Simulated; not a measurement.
**Scatterers in a linear Cu chain**

Which defect blocks the current most, and in which spin?

Main program and level: unnamed code; DFT LDA, plane waves, PAW; relaxation of a chain's period, in the first sound run; inputs show where later runs differ.

### Step 1. The structure

The cell holds 1 atom: 1 Cu. Cell: a = 7.500 Å, b = 7.500 Å, c = 2.455 Å, α = 90.0°, β = 90.0°, γ = 90.0°. Vacuum lies along a and b. The structure's axis is c.

Structure file:

```cif
data_structure
_symmetry_space_group_name_H-M 'P 1'
_symmetry_Int_Tables_number 1
_cell_length_a 7.5000
_cell_length_b 7.5000
_cell_length_c 2.4552
_cell_angle_alpha 90.000
_cell_angle_beta 90.000
_cell_angle_gamma 90.000
_cell_volume 138.10
loop_
_atom_site_label
_atom_site_type_symbol
_atom_site_fract_x
_atom_site_fract_y
_atom_site_fract_z
_atom_site_occupancy
Cu1 Cu 0.50000 0.50000 0.00000 1
```

### Step 2. Relaxation of atoms and period

Band widths follow the bond lengths, so the chain is relaxed first. The atoms and the third cell vector are free; the box across stays fixed as vacuum. Moments are seeded so that a magnetic state can form if it lies lower. A Fermi-Dirac smearing is set since the result may be a metal. The pressure printed is a third of the stress's trace over the whole box, vacuum included; only the stress along the axis is relaxed.

Contents of input.yaml:

```yaml
crystal:
  lattice:
    - [7.5, 0.0, 0.0]
    - [0.0, 7.5, 0.0]
    - [0.0, 0.0, 2.4552]
  atoms:
    - { symbol: Cu, position: [0.5, 0.5, 0.0], spin: 0.5 }
magnetization:
  spin_polarized: true
kpoints:
  mp_grid: { grid: [1, 1, 33] }
scf:
  occupations: { method: fermi_dirac, width: 0.05 }
hamiltonian:
  xc: lda
relax:
  cell: { fix: [a, b, alpha, beta, gamma] }
  max_steps: 60
```

The run is started by

```bash
dft run input.yaml --threads 4 --pin off --max-ram 8192MiB --backend cpu --events-out ev --progress --plain --runs-dir out
```

Numbers of over 12 decimals in the logs are rounded to 6 here.

Log:

```text
Engine: dft, aarch64-unknown-linux-gnu
Pseudopotentials: kind: paw
Pseudopotential: Cu, paw, valence charge 19, recommended cutoff 420 eV (normal), Cu.paw
Functional definition: SPW92
  exchange = slater_x
  correlation = pw_c
Crystal: 1 atoms, lattice volume = 138.105 Å³
Basis set: ecut = 420 eV, 2681 PW (Γ)
Bands: 14, of which v1, the nominal top of the filled ones, is band 10 counted from 1 (9 counted from 0)
Symmetry: 16 space group operations
Space group: P4/mmm (ITA 123), of the structure as read, at distance tolerance 5.2e-5 Å
Magnetic group: BNS 123.339 (UNI 999), of the structure as read, at distance tolerance 5.2e-5 Å
k-points: 17 of 33
Non-local potential: Cu, projectors of the file, l = 0: 3, l = 1: 2, l = 2: 3, l = 3: 1
PAW form: soft (Blöchl's): semilocal exchange-correlation on the pseudo side does not see the compensation charge
PAW frozen core: Cu, regenerated for the run's functional, and the local potential with it (the file was generated under x = pbe(κ = 0.804, μ = 0.219515), c = pbe(β = 0.066725))
PAW one-centre angular grid: Cu, 590 points (default); XC on 64 Gauss nodes
Initial density: superposition of atomic densities (neutral atoms: chi_scale 0, normalization atom)
Starting moments: Σ|m| = 0.5 μB on 1 of 1 site
Initial wavefunctions: pseudopotential atomic-orbital guess
Functional: x = slater, c = lda
SCF iter   1: F=—  HF=-6553.202374 eV  |F-HF|=—  |Δ(HF+E_count)|=         —  Δρ=3.08e-2 (↑3.08e-2 ↓2.16e-2)  dr2=2.26e0  dr2_m=4.34e-2  M=0.345 μB ∫|m|=0.356 μB  β_m=0.30  ethr=3.10e-3  ⟨swp⟩=4.9  Hψ=2693  notcnv=0
preconditioner: auto → LDOS  [metal: Δε(μ)=0.044 eV  Ē_g=6.045 eV  σ=0.050 eV  W_gap=0.22  n_scr=20 (ndim 8)  ℏωp=10.5 eV  f_vac=0.741  D(μ)=2.74/eV (n_scr^D=20)]
spin=Collinear: LDOS preconditioning applied to the charge; magnetization (m = ρ↑ − ρ↓) channel mixes plain (no charge-response kernel on spin).
SCF iter   2: F=—  HF=-6552.961697 eV  |F-HF|=—  |Δ(HF+E_count)|=   2.41e-1  Δρ=1.77e-2 (↑1.77e-2 ↓5.25e-3)  dr2=2.25e-1  dr2_m=1.46e-1  M=0.170 μB ∫|m|=0.194 μB  β_m=0.30  ethr=3.10e-3  ⟨swp⟩=2.0  Hψ=1063  notcnv=0  defer=6
SCF iter   3: F=—  HF=-6552.954045 eV  |F-HF|=—  |Δ(HF+E_count)|=   7.65e-3  Δρ=1.32e-2 (↑1.32e-2 ↓4.85e-3)  dr2=1.06e-1  dr2_m=9.56e-2  M=0.149 μB ∫|m|=0.168 μB  β_m=0.30  ethr=1.19e-3  ⟨swp⟩=1.0  Hψ=470  notcnv=0  defer=6
SCF iter   4: F=—  HF=-6552.951183 eV  |F-HF|=—  |Δ(HF+E_count)|=   2.86e-3  Δρ=8.58e-3 (↑8.40e-3 ↓8.58e-3)  dr2=8.01e-3  dr2_m=8.97e-2  M=0.108 μB ∫|m|=0.115 μB  β_m=0.30  ethr=5.56e-4  ⟨swp⟩=1.4  Hψ=505  notcnv=0  defer=6
SCF iter   5: F=—  HF=-6552.963327 eV  |F-HF|=—  |Δ(HF+E_count)|=   1.21e-2  Δρ=7.90e-3 (↑6.48e-3 ↓7.90e-3)  dr2=1.94e-3  dr2_m=6.53e-2  M=0.079 μB ∫|m|=0.087 μB  β_m=0.30  ethr=4.22e-5  ⟨swp⟩=2.4  Hψ=794  notcnv=0  defer=6
SCF iter   6: F=—  HF=-6552.966915 eV  |F-HF|=—  |Δ(HF+E_count)|=   3.59e-3  Δρ=6.33e-3 (↑4.85e-3 ↓6.33e-3)  dr2=2.16e-3  dr2_m=3.95e-2  M=0.067 μB ∫|m|=0.076 μB  β_m=0.30  ethr=1.02e-5  ⟨swp⟩=1.8  Hψ=504  notcnv=0  defer=6
SCF iter   7: F=—  HF=-6552.968889 eV  |F-HF|=—  |Δ(HF+E_count)|=   1.97e-3  Δρ=4.26e-3 (↑4.26e-3 ↓3.32e-3)  dr2=8.55e-4  dr2_m=1.82e-2  M=0.073 μB ∫|m|=0.078 μB  β_m=0.30  ethr=1.02e-5  ⟨swp⟩=2.1  Hψ=719  notcnv=0  defer=6
SCF iter   8: F=—  HF=-6552.969860 eV  |F-HF|=—  |Δ(HF+E_count)|=   9.72e-4  Δρ=3.60e-3 (↑3.06e-3 ↓3.60e-3)  dr2=2.81e-4  dr2_m=1.40e-2  M=0.058 μB ∫|m|=0.064 μB  β_m=0.30  ethr=4.50e-6  ⟨swp⟩=1.5  Hψ=585  notcnv=0  defer=6
SCF iter   9: F=—  HF=-6552.970587 eV  |F-HF|=—  |Δ(HF+E_count)|=   7.27e-4  Δρ=2.88e-3 (↑2.40e-3 ↓2.88e-3)  dr2=2.22e-4  dr2_m=8.79e-3  M=0.052 μB ∫|m|=0.057 μB  β_m=0.30  ethr=1.48e-6  ⟨swp⟩=1.6  Hψ=556  notcnv=0  defer=6
Mixer restart at iter 9: flushing history
spin-set hold released at iteration 9 (site moments contracting): the magnetisation degrees of freedom join the quasi-Newton model from the next iteration; the mixer history was flushed
SCF iter  10: F=—  HF=-6552.971045 eV  |F-HF|=—  |Δ(HF+E_count)|=   4.58e-4  Δρ=2.27e-3 (↑1.95e-3 ↓2.27e-3)  dr2=1.19e-4  dr2_m=5.63e-3  M=0.047 μB ∫|m|=0.052 μB  β_m=0.54  ethr=1.17e-6  ⟨swp⟩=1.6  Hψ=561  notcnv=0  defer=6
SCF iter  11: F=—  HF=-6552.971980 eV  |F-HF|=—  |Δ(HF+E_count)|=   9.35e-4  Δρ=1.02e-3 (↑4.55e-4 ↓1.02e-3)  dr2=2.90e-4  dr2_m=6.80e-4  M=0.022 μB ∫|m|=0.025 μB  β_m=0.53  ethr=6.28e-7  ⟨swp⟩=2.0  Hψ=710  notcnv=0  defer=6
SCF iter  12: F=—  HF=-6552.972051 eV  |F-HF|=—  |Δ(HF+E_count)|=   7.06e-5  Δρ=3.74e-4 (↑3.74e-4 ↓2.63e-4)  dr2=1.03e-5  dr2_m=1.27e-4  M=0.013 μB ∫|m|=0.015 μB  β_m=0.76  ethr=6.28e-7  ⟨swp⟩=2.2  Hψ=725  notcnv=0  defer=6
SCF iter  13: F=—  HF=-6552.972106 eV  |F-HF|=—  |Δ(HF+E_count)|=   5.52e-5  Δρ=1.92e-4 (↑1.92e-4 ↓6.26e-5)  dr2=1.50e-5  dr2_m=2.00e-5  M=0.006 μB ∫|m|=0.006 μB  β_m=0.88  ethr=5.42e-8  ⟨swp⟩=2.0  Hψ=725  notcnv=0  defer=6
SCF iter  14: F=—  HF=-6552.972119 eV  |F-HF|=—  |Δ(HF+E_count)|=   1.31e-5  Δρ=1.02e-4 (↑1.02e-4 ↓7.53e-5)  dr2=2.75e-5  dr2_m=2.36e-7  M=0.001 μB ∫|m|=0.001 μB  β_m=0.72  ethr=5.42e-8  ⟨swp⟩=2.1  Hψ=614  notcnv=0  defer=6
SCF iter  15: F=—  HF=-6552.972115 eV  |F-HF|=—  |Δ(HF+E_count)|=   3.75e-6  Δρ=1.95e-5 (↑1.95e-5 ↓1.04e-5)  dr2=1.16e-7  dr2_m=2.79e-7  M=0.001 μB ∫|m|=0.001 μB  β_m=0.81  ethr=5.42e-8  ⟨swp⟩=2.0  Hψ=644  notcnv=0  defer=6
SCF iter  16: F=—  HF=-6552.972115 eV  |F-HF|=—  |Δ(HF+E_count)|=   1.31e-7  Δρ=2.37e-6 (↑2.37e-6 ↓2.15e-6)  dr2=6.64e-10  dr2_m=6.33e-9  M=0.000 μB ∫|m|=0.000 μB  β_m=0.90  ethr=5.26e-10  ⟨swp⟩=3.5  Hψ=1324  notcnv=0
SCF iter  17: F=—  HF=-6552.972115 eV  |F-HF|=—  |Δ(HF+E_count)|=   3.86e-9  Δρ=3.34e-7 (↑3.34e-7 ↓5.69e-8)  dr2=1.28e-10  dr2_m=2.91e-11  M=-0.000 μB ∫|m|=0.000 μB  β_m=0.86  ethr=3.50e-12  ⟨swp⟩=3.0  Hψ=1125  notcnv=0
SCF iter  18: F=-6552.972115 eV  HF=-6552.972115 eV  |F-HF|=3.64e-12  |Δ(HF+E_count)|=  1.82e-12  Δρ=5.62e-8 (↑5.62e-8 ↓8.22e-9)  dr2=2.16e-12  dr2_m=1.24e-12  M=-0.000 μB ∫|m|=0.000 μB  ethr=1.00e-12  ⟨swp⟩=2.0  Hψ=881  notcnv=0
WARN: the starting moments were not kept: the SCF closed with an absolute magnetisation of 1.3e-6 μB, where they sum to 0.5 μB in size (1 site). That is at most 0.1 of that sum. Measured as dr2_m measures the in/out step, that magnetisation stands 4.0e-12 eV from none, at or under the dr2_threshold of 1.0e-7 eV: it is no larger than a step whose dr2_m would equal this threshold. The system may hold no moment; this SC [...]
SCF 1 converged in 18 iterations: F = -6552.972115 eV  dr2 = 2.16e-12
[...]
iter 10 did not close the SCF: its close was put off for a magnetic moment that had not settled (scf_convergence_deferred on its scf_iter line)
SCF iter  10: F=-6553.117302 eV  HF=-6553.117302 eV  |F-HF|=2.40e-9  |Δ(HF+E_count)|=   2.03e-8  Δρ=1.86e-6 (↑1.03e-6 ↓1.86e-6)  dr2=9.12e-9  dr2_m=4.50e-10  M=0.000 μB ∫|m|=0.000 μB  β_m=0.94  ethr=2.00e-10  ⟨swp⟩=3.9  Hψ=1366  notcnv=0
iter 11 did not close the SCF: its close was put off for a magnetic moment that had not settled (scf_convergence_deferred on its scf_iter line)
SCF iter  11: F=-6553.117302 eV  HF=-6553.117302 eV  |F-HF|=1.80e-10  |Δ(HF+E_count)|=   2.35e-9  Δρ=5.40e-7 (↑5.40e-7 ↓1.13e-7)  dr2=6.64e-10  dr2_m=7.77e-11  M=0.000 μB ∫|m|=0.000 μB  β_m=0.97  ethr=4.80e-11  ⟨swp⟩=2.1  Hψ=1504  notcnv=0
SCF iter  12: F=-6553.117302 eV  HF=-6553.117302 eV  |F-HF|=1.82e-12  |Δ(HF+E_count)|=  3.64e-11  Δρ=4.39e-8 (↑3.11e-8 ↓4.39e-8)  dr2=3.42e-12  dr2_m=9.97e-13  M=0.000 μB ∫|m|=0.000 μB  ethr=3.50e-12  ⟨swp⟩=1.7  Hψ=1350  notcnv=0
the starting moments were not kept: the SCF closed with an absolute magnetisation of 3.8e-6 μB, where they sum to 0.5 μB in size (1 site). That is at most 0.1 of that sum. Measured as dr2_m measures the in/out step, that magnetisation stands 3.0e-11 eV from none, at or under the dr2_threshold of 1.0e-7 eV: it is no larger than a step whose dr2_m would equal this threshold.
SCF 3 converged in 12 iterations: F = -6553.117302 eV  dr2 = 3.42e-12
relax step   3: F+E_penalty+E_count = -6553.11730215 eV  Δ(F+E_penalty+E_count) = -6.408e-2 eV  max|allowed force component| = 0.000e0 eV/Å  Δτ_max = 0.0000 Å  P = -0.270 GPa  Ω = 126.417 Å³  energy of the carried Pulay correction = +7.964e-4 eV  fix = [a, b, alpha, beta, gamma]  reactions: a -0.095, b -0.095 GPa  (12 SCF iters, dr2 threshold 1.00e-7 eV, accepted)
[...]
relax step   4: F+E_penalty+E_count = -6553.12031438 eV  Δ(F+E_penalty+E_count) = -3.012e-3 eV  max|allowed force component| = 0.000e0 eV/Å  Δτ_max = 0.0000 Å  P = +0.037 GPa  Ω = 123.848 Å³  energy of the carried Pulay correction = +9.781e-4 eV  fix = [a, b, alpha, beta, gamma]  reactions: a -0.094, b -0.094 GPa  (11 SCF iters, dr2 threshold 1.00e-7 eV, accepted)
[...]
relax step   5: F+E_penalty+E_count = -6553.12097951 eV  Δ(F+E_penalty+E_count) = -6.651e-4 eV  max|allowed force component| = 0.000e0 eV/Å  Δτ_max = 0.0000 Å  P = -0.058 GPa  Ω = 124.583 Å³  energy of the carried Pulay correction = +9.259e-4 eV  fix = [a, b, alpha, beta, gamma]  reactions: a -0.094, b -0.094 GPa  (10 SCF iters, dr2 threshold 1.00e-7 eV, accepted)
Initial wavefunctions: pseudopotential atomic-orbital guess (no wavefunctions were taken with the density)
iter 1 solved again at ethr=2.82e-7 eV; its pass at ethr=3.10e-3 eV (dr2=5.35e-5 eV) is discarded
SCF iter   1: F=—  HF=-6553.120205 eV  |F-HF|=—  |Δ(HF+E_count)|=         —  Δρ=4.65e-5 (↑4.65e-5 ↓4.65e-5)  dr2=1.30e-6  dr2_m=4.34e-12  M=0.000 μB ∫|m|=0.000 μB  β_m=0.30  ethr=2.82e-7  ⟨swp⟩=3.1  Hψ=3946  notcnv=0
preconditioner: auto → LDOS  [metal: Δε(μ)=0.109 eV  Ē_g=7.430 eV  σ=0.050 eV  W_gap=0.49  n_scr=20 (ndim 8)  ℏωp=11.0 eV  f_vac=0.757  D(μ)=1.75/eV (n_scr^D=8)]
spin=Collinear: LDOS preconditioning applied to the charge; magnetization (m = ρ↑ − ρ↓) channel mixes plain (no charge-response kernel on spin).
SCF iter   2: F=—  HF=-6553.120210 eV  |F-HF|=—  |Δ(HF+E_count)|=   4.86e-6  Δρ=4.37e-5 (↑4.37e-5 ↓4.37e-5)  dr2=4.72e-6  dr2_m=3.76e-12  M=0.000 μB ∫|m|=0.000 μB  β_m=0.30  ethr=6.86e-9  ⟨swp⟩=2.2  Hψ=732  notcnv=0
SCF iter   3: F=—  HF=-6553.120210 eV  |F-HF|=—  |Δ(HF+E_count)|=   5.07e-8  Δρ=2.94e-5 (↑2.94e-5 ↓2.94e-5)  dr2=2.08e-6  dr2_m=3.44e-12  M=0.000 μB ∫|m|=0.000 μB  β_m=0.63  ethr=6.86e-9  ⟨swp⟩=1.0  Hψ=476  notcnv=0
SCF iter   4: F=—  HF=-6553.120210 eV  |F-HF|=—  |Δ(HF+E_count)|=   1.08e-8  Δρ=9.04e-6 (↑9.04e-6 ↓8.95e-6)  dr2=3.52e-7  dr2_m=2.44e-12  M=0.000 μB ∫|m|=0.000 μB  β_m=0.61  ethr=6.86e-9  ⟨swp⟩=1.0  Hψ=476  notcnv=0
SCF iter   5: F=—  HF=-6553.120210 eV  |F-HF|=—  |Δ(HF+E_count)|=   1.87e-8  Δρ=9.78e-7 (↑9.25e-7 ↓9.78e-7)  dr2=1.35e-9  dr2_m=1.77e-12  M=0.000 μB ∫|m|=0.000 μB  β_m=0.77  ethr=1.85e-9  ⟨swp⟩=1.9  Hψ=594  notcnv=0
SCF iter   6: F=—  HF=-6553.120210 eV  |F-HF|=—  |Δ(HF+E_count)|=   1.26e-9  Δρ=4.27e-7 (↑3.63e-7 ↓4.27e-7)  dr2=4.16e-10  dr2_m=1.38e-12  M=0.000 μB ∫|m|=0.000 μB  β_m=0.80  ethr=7.09e-12  ⟨swp⟩=1.3  Hψ=496  notcnv=0
SCF iter   7: F=-6553.120210 eV  HF=-6553.120210 eV  |F-HF|=0.00e0  |Δ(HF+E_count)|=  1.09e-11  Δρ=3.85e-8 (↑2.35e-8 ↓3.85e-8)  dr2=3.97e-13  dr2_m=1.00e-12  M=0.000 μB ∫|m|=0.000 μB  ethr=1.00e-12  ⟨swp⟩=3.6  Hψ=1920  notcnv=0
the starting moments were not kept: the SCF closed with an absolute magnetisation of 3.2e-6 μB, where they sum to 0.5 μB in size (1 site). That is at most 0.1 of that sum.
SCF 6 converged in 7 iterations: F = -6553.120210 eV  dr2 = 3.97e-13
relax step   6: F+E_penalty+E_count = -6553.12020995 eV  Δ(F+E_penalty+E_count) = +7.696e-4 eV  max|allowed force component| = 0.000e0 eV/Å  Δτ_max = 0.0000 Å  P = -0.059 GPa  Ω = 124.583 Å³  fix = [a, b, alpha, beta, gamma]  reactions: a -0.094, b -0.094 GPa  stress off target by 1.00e-2 GPa on what of the cell is left free  SCF on the basis re-selected at this cell (its energy is not comparable with the rows above)  (7 SCF iters)
basis re-selected at this cell: Δ(F+E_penalty+E_count) = +7.696e-4 eV, ΔP = -0.002 GPa vs the last step (what re-selecting the basis moved, of the pressure what is left beyond the Pulay correction that the steps carried, after the strain that the cell walked since its last selection, with what the two solves' SCF thresholds leave and, on support functions, any second-order correction that the steps lacked; it is no measure of the basis error at this ecutwfc). The dense FFT grid was sized anew with the basis: this SCF ran on 54×54×15 points, the steps before it on 54×54×18, so part of this shift can come from that change (see relax.cell in the input reference). [rest of the remark cut]
SCF converged after 7 iterations
Magnetization: 0.0000 μB (9.5000 up, 9.5000 down)
Absolute magnetization: 0.0000 μB (∫|ρ↑−ρ↓|, with the PAW one-centre terms)
Spin contamination: 0.0000 ħ² per cell (⟨S²⟩ above its minimum at these occupations)
Per-site moments (μB) at R_I (Å): [(3.119891577237394e-6, 0.913608)]
Free energy (F): -6553.120210 eV
Harris-Foulkes:  -6553.120210 eV  (|F-HF|=0.00e0)
Internal energy: -6553.104964 eV  (E = F + TS)
E sigma→0 (E₀):  -6553.112587 eV
Entropy (-TS):   -0.015246 eV (-15.246 meV/atom)
Fermi energy:    -3.521204 eV
--- Per-component energies (eV) ---
  E_band       = -705.478444
  E_kinetic    = 300.915330
  E_local      = -9340.917296  (includes V_loc(G=0)·N_el)
  E_nonlocal   = 404.658079
  E_hartree    = 4254.930969
  E_xc         = -85.209408
  E_vxc        = -110.466162  (∫ρ·V_xc dr)
  E_paw        = -1602.732613  (= ΣΔE_a)
  E_vpaw       = -469.530508  (= ΣTr[D̂ρ^β])
  E_aug_tail   = 0.000220  (compensation charges beyond the density's cutoff)
  E_ewald      = -485.199904
  E_core_change = 0.449660  (= ΣΔE_core)
  E_smearing   = -0.015246  (= −TS)
  E_closure    = -0.000000  (closes the sum)
  Σ components = -6553.120210   (vs F -6553.120210, Δ=0.00e0)
--- Forces (eV/Å), atoms counted from 1 ---
  atom   1  Cu     0.00000000     0.00000000     0.00000000
  max |Σ_I F_I| component: 2.52e-29 eV/Å
--- Stress (GPa, compression-positive) ---
       -0.093863       0.000000       0.000000
        0.000000      -0.093863       0.000000
        0.000000       0.000000       0.010005
  P = ⅓ Tr σ = -0.0592 GPa (-0.592 kbar)
--- Relaxed structure (5 steps of the walk, 5 accepted, 1 SCFs on fresh bases) ---
  F+E_penalty+E_count = -6553.12020995 eV   max|allowed force component| = 0.000e0 eV/Å   (the final SCF, on the basis selected at the relaxed cell)
  cell:  # Å, volume = 124.5830 Å³
    - [7.5, 0.0, 0.0]
    - [0.0, 7.5, 0.0]
    - [0.0, 0.0, 2.214808]
  atoms:
    - { symbol: Cu, position: [0.5, 0.5, 0.0] }
```

Run time: 10 s. Hardware: 4 threads of Arm Neoverse V2, shared host; peak memory 0.43 GiB; 27 s of CPU time.

Step by step:

| step | energy less that of the first step (eV) | largest force component (eV/Å) | pressure (GPa) | volume (Å³) |
| --- | --- | --- | --- | --- |
| 1 | 0.0000 | 0.0000 | -1.04 | 138.10 |
| 2 | -0.0811 | 0.0000 | -0.81 | 133.15 |
| 3 | -0.1452 | 0.0000 | -0.27 | 126.42 |
| 4 | -0.1482 | 0.0000 | 0.04 | 123.85 |
| 5 | -0.1489 | 0.0000 | -0.06 | 124.58 |
| 6* | -0.1481 | 0.0000 | -0.06 | 124.58 |

Relaxation steps marked * repeat the geometry before them on a plane-wave basis chosen anew for their cell, so energy and pressure can jump there.

| cell as run | before | after | change |
| --- | --- | --- | --- |
| c (Å) | 2.455 | 2.215 | -9.8 % |

The relaxed structure:

```
Cu
1.0
     7.50000    0.00000    0.00000
     0.00000    7.50000    0.00000
     0.00000    0.00000    2.21481
Cu
1
Direct
  0.50000 0.50000 0.00000
```

Numbers from this step:

| Quantity | Value |
| --- | --- |
| energy at zero smearing | -6553.1126 eV |
| cell length along the wire | 2.215 Å |

The cell's length comes to 2.215 Å with no moment.

[end of part 1 of 6]

[Logs are printed without paths, hosts, clocks, repeated set-up lines and the standing remarks that a program may print on its own settings, such as how far it seeks lower states.]

[Hosts, paths, dates, database ids (printed as entryN), source tags and the programs' standing remarks are cut or masked in the printed files.]
